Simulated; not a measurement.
Entries from a set of simulations; values are calculated unless marked as measured.

## Ag wire along [110], 17 atoms a period: bands along the axis

The cell holds 17 atoms: 17 Ag. Its edges and angles: a = 15.100 Å, b = 15.603 Å, c = 2.873 Å, α = 90.0°, β = 90.0°, γ = 90.0°. Vacuum lies along a and b. The structure's axis is c.

* method: DFT PBE, plane waves, PAW; relaxation of a wire's period; PAW set soft_1 (and 1 further level or step)
* program: unnamed code
* settings of one run: cutoff 420 eV, 1×1×28 k-mesh, Fermi-Dirac occupations, smearing width 0.05 eV, PAW set soft 1
* cost: 2 runs, 7.8 min in all on 4 threads of Arm Neoverse V1, shared host (the runs of this entry)
* notes: Values taken over the cell’s volume include its vacuum.
* cell length, PBE: 2.873 Å
* ballistic conductance by band crossings, a lower bound, PBE: 12 G₀

Under PBE the cell's length is 2.87 Å, and the bands cross the Fermi level 12 times between Γ and Z, which gives a perfect wire at least 12 G₀ (opposite crossings within one step of the path cancel in such a count).

[Hosts, paths, dates, database ids (printed as entryN), source tags and the programs' standing remarks are cut or masked in the printed files.]
